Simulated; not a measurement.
Entries from a set of simulations; values are calculated unless marked as measured.

```json
{"subject": "GeSe (model cell, started as NiAs type): from the cell to its phonons", "lattice_ang": [[3.8334, -0.0, 0.0], [-1.9167, 3.3198, 0.0], [0.0, 0.0, 6.8926]], "atoms": [["Ge", 0.0, 0.0, 0.0], ["Ge", 0.0, 1.0, 0.5], ["Se", 0.3333, 0.6667, 0.25], ["Se", 0.6667, 0.3333, 0.75]], "method": "DFT PBEsol, scalar-relativistic, plane waves, PAW; PAW set soft_1", "program": "unnamed code", "settings_of_one_run": "cutoff 420 eV, 12×12×8 k-mesh, 3×3×2 q-mesh, Methfessel-Paxton occupations, smearing width 0.2 eV, PAW set soft 1", "cost": "4 runs, 33 min in all on 4 threads of Arm Neoverse V1, shared host (the runs of this entry)", "notes": "The structure was built from a prototype and need not be the compound’s stable phase. The program’s warnings: phonon interpolation lacks quadrupole term and vibrations at or below zero. With no gap, or one that is small against the smearing, the frequencies hang on the k mesh and the smearing, most of all near Kohn anomalies. The PAW files were made for PBE and serve the other functionals too. The starting cell was built on a prototype and not taken from a measurement, so the phase need not exist. These are harmonic frequencies at zero temperature: anharmonic shifts, linewidths and thermal expansion are left out.", "results": {"space_group_after_relaxation_within_0p01_a": "P6_3/mmc", "volume_per_atom": "21.9 Å³", "electronic_character": "no gap on this mesh", "highest_optical_mode_at_the_zone_centre_no_lo_to_term": "196 cm⁻¹", "lowest_optical_zone_centre_mode": "-90.3 cm⁻¹", "lowest_mode_on_the_q_mesh_acoustic_modes_at_gamma_apart": "-90.3 cm⁻¹", "highest_frequency_on_the_path_or_at_a_solved_wavevector": "208 cm⁻¹", "imaginary_modes_on_the_3x3x2_q_mesh": "yes"}}
```

[Logs are printed without paths, hosts, clocks, repeated set-up lines and the standing remarks that a program may print on its own settings, such as how far it seeks lower states.]

[Hosts, paths, dates, database ids (printed as entryN), source tags and the programs' standing remarks are cut or masked in the printed files.]
